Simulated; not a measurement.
# Simulated STM of Rh(111)-(2x1)-Cu, fcc site

What would an STM show on Rh(111)-(2x1)-Cu, fcc site at several biases?

Program: an electronic-structure code. Level of theory: plane-wave DFT, PBE-D3(BJ), built-in PAW, in the first sound run; inputs show where later runs differ. Results are calculated unless marked as measured.

## Step 1: The structure

The cell holds 9 atoms: 8 Rh and 1 Cu. Its edges and angles: a = 5.374 Å, b = 2.687 Å, c = 25.906 Å, α = 90.0°, β = 90.0°, γ = 60.0°. Vacuum lies along c.

## Step 2: Relaxing the slab

The structure is relaxed first, because levels and dipoles at a surface follow the positions of the outer atoms.

input.yaml reads:

```yaml
crystal:
  lattice:
    - [5.374011537, 0.0, 0.0]
    - [1.3435028843, 2.3270152556, 0.0]
    - [0.0, 0.0, 25.905849293]
  atoms:
    - { symbol: Rh, position: [0.0, 0.0, 0.3281112271] }
    - { symbol: Rh, position: [0.5, 0.0, 0.3281112271] }
    - { symbol: Rh, position: [0.16666667, 0.33333333, 0.4127998624] }
    - { symbol: Rh, position: [0.66666667, 0.33333333, 0.4127998624] }
    - { symbol: Rh, position: [0.33333333, 0.66666667, 0.4974884977] }
    - { symbol: Rh, position: [0.83333333, 0.66666667, 0.4974884977] }
    - { symbol: Rh, position: [0.0, 0.0, 0.582177133] }
    - { symbol: Rh, position: [0.5, 0.0, 0.582177133] }
    - { symbol: Cu, position: [0.1666666667, 0.3333333333, 0.6718887729] }
kpoints:
  mp_grid: { grid: [6, 12, 1] }
hamiltonian:
  xc: pbe
  dispersion: d3bj
scf:
  occupations: { method: fermi_dirac, width: 0.1 }
  convergence: { dr2_threshold: 1.0e-08 }
efield:
  axis: 3
  dipole_correction: true
  ramp_position: 0.97
  ramp_width: 0.06
relax:
  f_tol: 0.015
  max_steps: 90
  constraints: [{ sites: [0, 1, 2, 3] }]
output:
  write_potential: true
  write_density: true
  volumetric_format: npy
```

Started as:

```console
$ dft run input.yaml --threads 4 --pin off --max-ram 6144MiB --backend cpu --events-out ev --progress --plain --runs-dir out
```

Numbers of over 12 decimals in the logs are rounded to 6 here.

Log:

```text
Engine: dft, x86_64-unknown-linux-gnu
Pseudopotentials: kind: paw
Pseudopotential: Rh, paw, valence charge 17, recommended cutoff 420 eV (normal), Rh.paw
Pseudopotential: Cu, paw, valence charge 19, recommended cutoff 420 eV (normal), Cu.paw
Functional definition: PBE
  parameter kappa = 0.804
  parameter beta = 0.066725
  exchange = pbe_x(kappa = kappa, mu = beta*pi^2/3)
  correlation = pbe_c(beta = beta)
Crystal: 9 atoms, lattice volume = 323.963 Å³
Basis set: ecut = 420 eV, 6321 PW (Γ), exchange–correlation on 72×36×360 points (8 copies of the dense FFT grid, shifted against one another)
Bands: 93, of which v1, the nominal top of the filled ones, is band 78 counted from 1 (77 counted from 0)
Symmetry: 2 space group operations
Space group: Pm (ITA 6), of the structure as read, at distance tolerance 6.9e-5 Å
k-points: 25 of 72 (time reversal used)
Non-local potential: Rh, projectors of the file, l = 0: 3, l = 1: 2, l = 2: 2, l = 3: 1
Non-local potential: Cu, projectors of the file, l = 0: 3, l = 1: 2, l = 2: 3, l = 3: 1
PAW form: soft (Blöchl's): semilocal exchange-correlation on the pseudo side does not see the compensation charge
PAW one-centre angular grid: Rh, 590 points (default); XC on 64 Gauss nodes
PAW one-centre angular grid: Cu, 590 points (default); XC on 64 Gauss nodes
Initial density: superposition of atomic densities (neutral atoms: chi_scale 0, normalization atom), corrected by the library's trained network
Initial wavefunctions: pseudopotential atomic-orbital guess
Functional: x = pbe(κ = 0.804, μ = 0.219515), c = pbe(β = 0.066725)
SCF iter   1: F=—  HF=-57849.013339 eV  |F-HF|=—  |Δ(HF+E_count)|=         —  Δρ=7.34e-3  dr2=2.76e0  ethr=1.77e-3  p=0.076 e·Å  D=4.24e-2 V/Å  ΔV_dip=-1.10 eV  dr2_dipole=1.27e0  V_vac-E_F(+/−)=3.93/5.02 eV  ⟨swp⟩=7.8  Hψ=10222  notcnv=0  defer=30
efield: sawtooth ramp at fractional position 0.9700 (set: `efield.ramp_position`, or a place that a band, a saddle search or an elastic batch's reference lends), width 0.0600; the density the first Hamiltonian is built on has a dipole p = 0.076 e·Å; the dipole correction subtracts the counter field D = 4.24e-2 V/Å, which shifts the + side's vacuum level by -1.10 eV against the − side's; the planar-averaged density in the ramp window peaks in size at 1.5e-5 e/Å³
preconditioner: auto → LDOS  [metal: Δε(μ)=0.023 eV  Ē_g=5.411 eV  σ=0.100 eV  W_gap=0.06  n_scr=62 (ndim 8)  ℏωp=18.8 eV  f_vac=0.558  D(μ)=13.15/eV (n_scr^D=88)  β→1.0]
SCF iter   2: F=—  HF=-57848.996647 eV  |F-HF|=—  |Δ(HF+E_count)|=   1.67e-2  Δρ=2.70e-3  dr2=4.92e-2  ethr=1.77e-3  p=0.071 e·Å  D=3.97e-2 V/Å  ΔV_dip=-1.03 eV  dr2_dipole=7.32e-3  V_vac-E_F(+/−)=4.13/5.16 eV  ⟨swp⟩=1.8  Hψ=2733  notcnv=0  defer=42
SCF iter   3: F=—  HF=-57848.997178 eV  |F-HF|=—  |Δ(HF+E_count)|=   5.31e-4  Δρ=1.98e-3  dr2=1.01e-2  ethr=3.17e-5  p=0.074 e·Å  D=4.11e-2 V/Å  ΔV_dip=-1.07 eV  dr2_dipole=2.86e-4  V_vac-E_F(+/−)=4.09/5.16 eV  ⟨swp⟩=2.2  Hψ=3702  notcnv=0  defer=42
SCF iter   4: F=—  HF=-57848.995876 eV  |F-HF|=—  |Δ(HF+E_count)|=   1.30e-3  Δρ=1.07e-3  dr2=3.33e-3  ethr=6.53e-6  p=0.071 e·Å  D=3.99e-2 V/Å  ΔV_dip=-1.03 eV  dr2_dipole=3.71e-4  V_vac-E_F(+/−)=4.13/5.16 eV  ⟨swp⟩=2.8  Hψ=4275  notcnv=0  defer=42
SCF iter   5: F=—  HF=-57848.995571 eV  |F-HF|=—  |Δ(HF+E_count)|=   3.05e-4  Δρ=1.90e-4  dr2=3.46e-4  ethr=2.15e-6  p=0.071 e·Å  D=3.99e-2 V/Å  ΔV_dip=-1.03 eV  dr2_dipole=3.97e-5  V_vac-E_F(+/−)=4.13/5.16 eV  ⟨swp⟩=2.4  Hψ=2813  notcnv=0  defer=42
SCF iter   6: F=—  HF=-57848.995619 eV  |F-HF|=—  |Δ(HF+E_count)|=   4.87e-5  Δρ=1.26e-4  dr2=6.82e-5  ethr=2.23e-7  p=0.071 e·Å  D=3.96e-2 V/Å  ΔV_dip=-1.03 eV  dr2_dipole=7.08e-6  V_vac-E_F(+/−)=4.13/5.16 eV  ⟨swp⟩=2.0  Hψ=3376  notcnv=0  defer=41
SCF iter   7: F=—  HF=-57848.995617 eV  |F-HF|=—  |Δ(HF+E_count)|=   2.16e-6  Δρ=4.94e-5  dr2=9.33e-6  ethr=4.40e-8  p=0.071 e·Å  D=3.95e-2 V/Å  ΔV_dip=-1.02 eV  dr2_dipole=6.46e-7  V_vac-E_F(+/−)=4.14/5.16 eV  ⟨swp⟩=1.8  Hψ=2588  notcnv=0  defer=41
SCF iter   8: F=—  HF=-57848.996015 eV  |F-HF|=—  |Δ(HF+E_count)|=   3.97e-4  Δρ=1.97e-5  dr2=1.43e-6  ethr=6.02e-9  p=0.071 e·Å  D=3.94e-2 V/Å  ΔV_dip=-1.02 eV  dr2_dipole=1.51e-8  V_vac-E_F(+/−)=4.14/5.16 eV  ⟨swp⟩=2.1  Hψ=4164  notcnv=0  defer=41
SCF iter   9: F=—  HF=-57848.996015 eV  |F-HF|=—  |Δ(HF+E_count)|=   2.36e-7  Δρ=4.11e-6  dr2=9.27e-8  ethr=9.23e-10  p=0.071 e·Å  D=3.94e-2 V/Å  ΔV_dip=-1.02 eV  dr2_dipole=7.45e-9  V_vac-E_F(+/−)=4.14/5.16 eV  ⟨swp⟩=3.0  Hψ=3962  notcnv=0  defer=41
SCF iter  10: F=—  HF=-57848.996015 eV  |F-HF|=—  |Δ(HF+E_count)|=   5.50e-8  Δρ=1.46e-6  dr2=1.42e-8  ethr=5.98e-11  p=0.071 e·Å  D=3.94e-2 V/Å  ΔV_dip=-1.02 eV  dr2_dipole=5.95e-10  V_vac-E_F(+/−)=4.14/5.16 eV  ⟨swp⟩=2.2  Hψ=3472  notcnv=0  defer=41
SCF iter  11: F=-57848.996015 eV  HF=-57848.996015 eV  |F-HF|=1.07e-8  |Δ(HF+E_count)|=   1.24e-8  Δρ=5.60e-7  dr2=1.58e-9  ethr=6.45e-12  p=0.071 e·Å  D=3.94e-2 V/Å  ΔV_dip=-1.02 eV  dr2_dipole=8.00e-12  V_vac-E_F(+/−)=4.14/5.16 eV  ⟨swp⟩=9.4  Hψ=15712  notcnv=0
SCF 1 converged in 11 iterations: F = -57848.996015 eV  dr2 = 1.58e-9
  greatest PAW one-centre occupation: 1.000 electrons in one spin orbital (limit 2), on the Cu atom at site 8 (counted from 0), in its partial waves of l = 0
relax step   1: F+E_penalty+E_count = -57848.99601496 eV  Δ(F+E_penalty+E_count) = +0.000e0 eV  max|allowed force component| = 1.385e0 eV/Å  Δτ_max = 0.0000 Å  (11 SCF iters, accepted)
Initial density: handed on by an earlier stage of this run
Initial wavefunctions: those handed on with the density
iter 1 solved again at ethr=5.02e-4 eV; its pass at ethr=3.10e-3 eV (dr2=7.78e-1 eV) is discarded
SCF iter   1: F=—  HF=-57849.279225 eV  |F-HF|=—  |Δ(HF+E_count)|=         —  Δρ=1.38e-2  dr2=6.35e-1  ethr=5.02e-4  p=0.071 e·Å  D=3.94e-2 V/Å  ΔV_dip=-1.02 eV  dr2_dipole=3.41e-2  V_vac-E_F(+/−)=4.14/5.16 eV  ⟨swp⟩=1.2  Hψ=7638  notcnv=0  defer=46
efield: sawtooth ramp at fractional position 0.9700 (set: `efield.ramp_position`, or a place that a band, a saddle search or an elastic batch's reference lends), width 0.0600; the density the first Hamiltonian is built on has a dipole p = 0.071 e·Å; the dipole correction subtracts the counter field D = 3.94e-2 V/Å, which shifts the + side's vacuum level by -1.02 eV against the − side's; the planar-averaged density in the ramp window peaks in size at 7.1e-6 e/Å³
preconditioner: auto → LDOS  [metal: Δε(μ)=0.015 eV  Ē_g=5.439 eV  σ=0.100 eV  W_gap=0.04  n_scr=62 (ndim 8)  ℏωp=18.8 eV  f_vac=0.563  D(μ)=13.62/eV (n_scr^D=116)  β→1.0]
[...]
SCF iter  10: F=—  HF=-57849.283084 eV  |F-HF|=—  |Δ(HF+E_count)|=   7.58e-7  Δρ=2.89e-6  dr2=4.24e-8  ethr=4.69e-10  p=0.077 e·Å  D=4.31e-2 V/Å  ΔV_dip=-1.12 eV  dr2_dipole=5.87e-13  V_vac-E_F(+/−)=4.04/5.16 eV  ⟨swp⟩=2.1  Hψ=3482  notcnv=0  defer=42
SCF iter  11: F=-57849.283084 eV  HF=-57849.283084 eV  |F-HF|=2.12e-8  |Δ(HF+E_count)|=   1.92e-7  Δρ=1.43e-6  dr2=6.83e-9  ethr=6.45e-12  p=0.077 e·Å  D=4.31e-2 V/Å  ΔV_dip=-1.12 eV  dr2_dipole=6.75e-10  V_vac-E_F(+/−)=4.04/5.16 eV  ⟨swp⟩=10.7  Hψ=17313  notcnv=0
SCF 3 converged in 11 iterations: F = -57849.283084 eV  dr2 = 6.83e-9
relax step   3: F+E_penalty+E_count = -57849.28308434 eV  Δ(F+E_penalty+E_count) = -5.928e-2 eV  max|allowed force component| = 9.741e-2 eV/Å  Δτ_max = 0.1949 Å  (11 SCF iters, accepted)
[...]
relax step   4: F+E_penalty+E_count = -57849.28473158 eV  Δ(F+E_penalty+E_count) = -1.647e-3 eV  max|allowed force component| = 2.506e-2 eV/Å  Δτ_max = 0.0160 Å  (9 SCF iters, accepted)
SCF iter   1: F=—  HF=-57849.284733 eV  |F-HF|=—  |Δ(HF+E_count)|=         —  Δρ=5.73e-4  dr2=6.43e-4  ethr=1.22e-5  p=0.077 e·Å  D=4.30e-2 V/Å  ΔV_dip=-1.11 eV  dr2_dipole=1.66e-5  V_vac-E_F(+/−)=4.05/5.16 eV  ⟨swp⟩=2.2  Hψ=4231  notcnv=0  defer=42
efield: sawtooth ramp at fractional position 0.9700 (set: `efield.ramp_position`, or a place that a band, a saddle search or an elastic batch's reference lends), width 0.0600; the density the first Hamiltonian is built on has a dipole p = 0.077 e·Å; the dipole correction subtracts the counter field D = 4.30e-2 V/Å, which shifts the + side's vacuum level by -1.11 eV against the − side's; the planar-averaged density in the ramp window peaks in size at 4.0e-6 e/Å³
preconditioner: auto → LDOS  [metal: Δε(μ)=0.019 eV  Ē_g=5.551 eV  σ=0.100 eV  W_gap=0.05  n_scr=62 (ndim 8)  ℏωp=18.8 eV  f_vac=0.569  D(μ)=13.15/eV (n_scr^D=88)  β→1.0]
SCF iter   2: F=—  HF=-57849.284610 eV  |F-HF|=—  |Δ(HF+E_count)|=   1.23e-4  Δρ=2.78e-4  dr2=1.81e-4  ethr=4.15e-7  p=0.077 e·Å  D=4.30e-2 V/Å  ΔV_dip=-1.11 eV  dr2_dipole=3.17e-6  V_vac-E_F(+/−)=4.05/5.16 eV  ⟨swp⟩=2.6  Hψ=4425  notcnv=0  defer=42
SCF iter   3: F=—  HF=-57849.284563 eV  |F-HF|=—  |Δ(HF+E_count)|=   4.74e-5  Δρ=6.51e-5  dr2=1.49e-5  ethr=1.17e-7  p=0.077 e·Å  D=4.30e-2 V/Å  ΔV_dip=-1.11 eV  dr2_dipole=1.25e-8  V_vac-E_F(+/−)=4.05/5.16 eV  ⟨swp⟩=2.2  Hψ=3886  notcnv=0  defer=42
SCF iter   4: F=—  HF=-57849.284536 eV  |F-HF|=—  |Δ(HF+E_count)|=   2.65e-5  Δρ=2.78e-5  dr2=4.23e-6  ethr=9.58e-9  p=0.077 e·Å  D=4.30e-2 V/Å  ΔV_dip=-1.11 eV  dr2_dipole=2.12e-7  V_vac-E_F(+/−)=4.05/5.16 eV  ⟨swp⟩=2.9  Hψ=4491  notcnv=0  defer=42
SCF iter   5: F=—  HF=-57849.284938 eV  |F-HF|=—  |Δ(HF+E_count)|=   4.02e-4  Δρ=9.61e-6  dr2=4.61e-7  ethr=2.73e-9  p=0.077 e·Å  D=4.30e-2 V/Å  ΔV_dip=-1.11 eV  dr2_dipole=3.05e-9  V_vac-E_F(+/−)=4.05/5.16 eV  ⟨swp⟩=2.0  Hψ=3238  notcnv=0  defer=42
SCF iter   6: F=—  HF=-57849.284938 eV  |F-HF|=—  |Δ(HF+E_count)|=   2.04e-7  Δρ=5.96e-6  dr2=1.17e-7  ethr=2.98e-10  p=0.077 e·Å  D=4.30e-2 V/Å  ΔV_dip=-1.11 eV  dr2_dipole=4.05e-10  V_vac-E_F(+/−)=4.05/5.16 eV  ⟨swp⟩=2.0  Hψ=3349  notcnv=0  defer=42
SCF iter   7: F=—  HF=-57849.284938 eV  |F-HF|=—  |Δ(HF+E_count)|=   7.19e-8  Δρ=2.67e-6  dr2=2.55e-8  ethr=7.52e-11  p=0.077 e·Å  D=4.30e-2 V/Å  ΔV_dip=-1.11 eV  dr2_dipole=1.67e-9  V_vac-E_F(+/−)=4.05/5.16 eV  ⟨swp⟩=2.5  Hψ=3793  notcnv=0  defer=42
SCF iter   8: F=-57849.284938 eV  HF=-57849.284938 eV  |F-HF|=9.85e-9  |Δ(HF+E_count)|=   1.60e-8  Δρ=8.33e-7  dr2=3.11e-9  ethr=6.45e-12  p=0.077 e·Å  D=4.30e-2 V/Å  ΔV_dip=-1.11 eV  dr2_dipole=1.86e-10  V_vac-E_F(+/−)=4.05/5.16 eV  ⟨swp⟩=9.8  Hψ=15636  notcnv=0
SCF 5 converged in 8 iterations: F = -57849.284938 eV  dr2 = 3.11e-9
relax step   5: F+E_penalty+E_count = -57849.28493839 eV  Δ(F+E_penalty+E_count) = -2.068e-4 eV  max|allowed force component| = 5.960e-3 eV/Å  Δτ_max = 0.0096 Å  (8 SCF iters, accepted)
NSCF: frozen V_eff on 25 k-points
the band table was solved once a step of the walk had ended and its energy, with any forces and stress, was formed, with the checks that follow a solve (11994 applications of the Hamiltonian). They found nothing against the state; the energy, forces and stress were not computed again (output.eigenvalues in the input reference)
WARN: The output density's exchange-correlation potential varies sharply where the density is thin. Do not read a vacuum level from v_tot or v_xc, or from such a field of the output density. On a cell that repeats whose density bears no net charge and no dipole along the vacuum's axis use v_es (v_loc + v_h of the components); under efield.dipole_correction with no amplitude use v_es + v_field, which holds any externa [...]
SCF converged after 8 iterations
Free energy (F): -57849.284938 eV
Harris-Foulkes:  -57849.284938 eV  (|F-HF|=9.85e-9)
Internal energy: -57848.846495 eV  (E = F + TS)
E sigma→0 (E₀):  -57849.065717 eV
Entropy (-TS):   -0.438444 eV (-48.716 meV/atom)
Fermi energy:    5.351593 eV
Dipole field:    D = 0.043027 V/Å  (p = 0.077033 e·Å, saw-weighted, corrected)
Work function:   Φ+ = 4.0462 eV   Φ− = 5.1609 eV
Levels:          The Fermi level and band energies are counted from a zero that moves with the ramp; work functions are not
--- Per-component energies (eV) ---
  E_band       = -3532.723968
  E_kinetic    = 4882.820290
  E_local      = -302128.809463  (includes V_loc(G=0)·N_el)
  E_nonlocal   = 3237.718802
  E_hartree    = 147721.234120
  E_xc         = -1859.070310
  E_vxc        = -2336.188135  (∫ρ·V_xc dr)
  E_paw        = -30365.816034  (= ΣΔE_a)
  E_vpaw       = -2634.300734  (= ΣTr[D̂ρ^β])
  E_aug_tail   = 0.007113  (compensation charges beyond the density's cutoff)
  E_efield     = 0.001657  (sawtooth field / dipole correction)
  E_vefield    = 3.558734  (∫n·V_field dr)
  E_ewald      = 120667.414627
  E_disp       = -4.347298  (pairwise vdW)
  E_smearing   = -0.438444  (= −TS)
  E_closure    = 0.000000  (closes the sum)
  Σ components = -57849.284938   (vs F -57849.284938, Δ=0.00e0)
--- Forces (eV/Å), atoms counted from 1 ---
  atom   1  Rh    -0.01707259     0.00985686     0.23024126
  atom   2  Rh     0.02018434    -0.01165344     0.20274349
  atom   3  Rh    -0.01736803     0.01002744    -0.16613589
  atom   4  Rh     0.01459103    -0.00842414    -0.26710350
  atom   5  Rh    -0.00453535     0.00261848    -0.00091653
  atom   6  Rh     0.00241453    -0.00139403    -0.00182462
  atom   7  Rh     0.00059798    -0.00034525     0.00595998
  atom   8  Rh     0.00454215    -0.00262241    -0.00273422
  atom   9  Cu    -0.00336824     0.00194466    -0.00023617
  max |Σ_I F_I| component: 1.42e-5 eV/Å
--- Band table (eV; the first three rows and the last of 25) ---
  k-point 0: bands = [... 74 lower, 5.0731, 5.3180, 5.3350, 5.6451, 5.7206, 5.8107, 5.8224, 5.9309, ... 11 higher]
  k-point 1: bands = [... 74 lower, 4.8461, 4.9217, 5.1362, 5.3232, 5.4887, 5.6264, 5.7110, 5.7393, ... 11 higher]
  k-point 2: bands = [... 74 lower, 4.5686, 4.6801, 4.8397, 4.9295, 5.1565, 5.3177, 5.4883, 5.8541, ... 11 higher]
  k-point 24: bands = [... 74 lower, 4.7014, 5.3392, 5.4600, 5.8609, 5.9184, 6.1407, 6.1559, 7.9304, ... 11 higher]
--- Relaxed structure (5 steps of the walk, 5 accepted, 0 SCFs on fresh bases) ---
  F+E_penalty+E_count = -57849.28493839 eV   max|allowed force component| = 5.960e-3 eV/Å
  atoms:
    - { symbol: Rh, position: [0.0, 0.0, 0.328111] }
    - { symbol: Rh, position: [0.5, 0, 0.328111] }
    - { symbol: Rh, position: [0.166667, 0.33333333, 0.412800] }
    - { symbol: Rh, position: [0.666667, 0.33333333, 0.412800] }
    - { symbol: Rh, position: [0.334271, 0.665729, 0.496624] }
    - { symbol: Rh, position: [0.832529, 0.667471, 0.496794] }
    - { symbol: Rh, position: [-0.00516474, 0.00516474, 0.580155] }
    - { symbol: Rh, position: [0.503538, -0.00353773, 0.581114] }
    - { symbol: Cu, position: [0.159010, 0.340990, 0.657348] }
```

It took 80 s on 4 threads of Intel Xeon at 2.60GHz (Ice Lake), shared host; peak memory 1.3 GiB.

Step by step:

| step | energy less that of the first step (eV) | largest force component (eV/Å) |
| --- | --- | --- |
| 1 | 0.0000 | 1.3852 |
| 2 | -0.2278 | 0.6731 |
| 3 | -0.2871 | 0.0974 |
| 4 | -0.2887 | 0.0251 |
| 5 | -0.2889 | 0.0060 |

The run keeps the 2 symmetry operations that it works with, so distortions that break them were not tested.

The atoms that moved most (Å):

| atom | dx | dy | dz | length |
| --- | --- | --- | --- | --- |
| Cu9 | -0.031 | 0.018 | -0.377 | 0.378 |
| Rh7 | -0.021 | 0.012 | -0.052 | 0.058 |
| Rh8 | 0.014 | -0.008 | -0.028 | 0.032 |
| Rh5 | 0.004 | -0.002 | -0.022 | 0.023 |
| Rh6 | -0.003 | 0.002 | -0.018 | 0.018 |

Numbers from this step:

```
energy at zero smearing        : -57849.0657 eV
work function, upper face      : 4.046 eV
work function, lower face      : 5.161 eV
dipole along the normal        : 0.07703 e·Å
step between the vacuum levels : -1.115 eV
```

The relaxation took 5 steps and lowered the energy by 0.29 eV; the largest force on the free atoms ends at 0.0060 eV/Å.

The work function of the upper face is 4.05 eV.

(Part 1 of 3 ends here.)

[Logs are printed without paths, hosts, clocks, repeated set-up lines and the standing remarks that a program may print on its own settings, such as how far it seeks lower states.]

[Hosts, paths, dates, database ids (printed as entryN), source tags and the programs' standing remarks are cut or masked in the printed files.]
